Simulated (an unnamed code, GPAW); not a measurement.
## BN in line between two Al chains: current against bias, fitted and tested on a withheld row

System: BN in line between two Al chains, 14 Al, 1 B and 1 N in the cell. Cell as run: a = 9.000, b = 9.000, c = 36.148 Å, angles 90.0, 90.0, 90.0°, 16 atoms.

Method: unnamed-code plane waves; relaxation of the junction with the lead ends held; GPAW LCAO, PAW setups; Landauer transmission from Green's functions with principal layers (ASE), zero bias (GPAW 26.7.0). Settings shared by all rows: DZP basis, PBE, grid spacing 0.18 Å, smearing width 0.1 eV, energies (-2, 2, 0.025) eV, broadening 0.0001 eV, 1×1×2 SCF mesh, 12 k-points along the leads, period 9.6 Å, temperature 300 K. The currents use the zero-bias T(E) throughout, which holds only while the bias is small against the distance to the nearest feature.

Current through one cell, from the zero-bias transmission. not self-consistent under bias; the bias window is split evenly.

Results; the value marked ? is withheld:

```
bias (V)  current (μA)
     0.1          1.15
     0.2          2.33
     0.5          6.24
       1             ?
     1.5         27.25
       2         45.98
```

Choose a law, fit it, and give the withheld current (bias = 1 V).

**Law.** With a transmission fixed at zero bias and a window split evenly, the current is odd in the bias: the first term is the conductance and the next ones follow the change of the transmission across the window. In symbols, I = c1 V + c3 V³ + c5 V⁵, with current in μA.

**Fit.** Least squares on 5 rows gives c1 = 11.704, c3 = 2.9387 and c5 = -0.029305.

```
bias (V)  computed     fit  computed − fit
     0.1      1.15   1.173          -0.023
     0.2      2.33   2.364          -0.034
     0.5      6.24   6.218           0.022
     1.5     27.25  27.252          -0.002
       2     45.98  45.980           0.000
```

In this fit the linear term is a conductance of 0.151 G₀ (G₀ = 77.48 μS).

**Prediction.** At bias = 1 V the law predicts 14.613 μA. The computed value is 14.68 μA, 0.067 above the prediction (0.5 % of it). The row lies between fitted rows, so this is an interpolation. The miss is 3.2 times the rms residual of the fit, 0.021.

The run (GPAW, transmission, PBE, LCAO, Al14BN, 16 atoms, k-mesh 1×1×2, basis dzp, transverse mesh 1×1) took 2.3 min on 1 thread of Arm Neoverse V1, shared host.

[Logs are printed without paths, hosts, clocks, repeated set-up lines and the standing remarks that a program may print on its own settings, such as how far it seeks lower states.]

[Hosts, paths, dates, database ids (printed as entryN), source tags and the programs' standing remarks are cut or masked in the printed files.]
